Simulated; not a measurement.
Computed results, one entry a study.

```json
{"subject": "The 2H-WTe2 monolayer under a gate", "lattice_ang": [[3.5097, 0.0, 0.0], [-1.7548, 3.0395, 0.0], [0.0, 0.0, 37.6483]], "atoms": [["Te", 0.3333, 0.6667, 0.4515], ["W", 1.0, 1.0, 0.5], ["Te", 0.3333, 0.6667, 0.5485]], "method": "plane-wave DFT, PBE-D3(BJ), built-in PAW (and 2 further levels or steps)", "program": "unnamed code", "settings_of_one_run": "cutoff 420 eV, 48×48×1 k-mesh, Fermi-Dirac occupations, smearing width 0.02585 eV, 1 layers, stack 2H-WTe2 monolayer, gates one, above, added electrons 0, PAW set soft 2, distance from the layer to a gate 5 Å", "cost": "12 runs, 37 min in all on 4 threads of Arm Neoverse N1, shared host (the runs of this entry)", "notes": "The program’s warnings: xc potential rough in thin density. Spin-orbit coupling is left out, which matters for the bands of elements this heavy.", "results": {"gap_with_uncharged_gates": "1.20 eV", "gate_voltage_at_10x1e13_holes_per_cm2": "-7.66 V", "fermi_level_shift_at_10x1e13_holes_per_cm2": "-0.78 eV", "gate_voltage_at_10x1e13_electrons_per_cm2": "+7.03 V", "fermi_level_shift_at_10x1e13_electrons_per_cm2": "+0.64 eV", "total_capacitance_near_8x1e13_holes_per_cm2": "2.25 µF/cm²", "mean_quantum_capacitance_near_8x1e13_holes_per_cm2": "118 µF/cm²"}}
```

[Logs are printed without paths, hosts, clocks, repeated set-up lines and the standing remarks that a program may print on its own settings, such as how far it seeks lower states.]

[Hosts, paths, dates, database ids (printed as entryN), source tags and the programs' standing remarks are cut or masked in the printed files.]

[Maps of the electrostatic potential energy from the program leave out the sawtooth potential of an applied field or a dipole correction, so their vacuum need not be flat; planar profiles and work functions include it.]
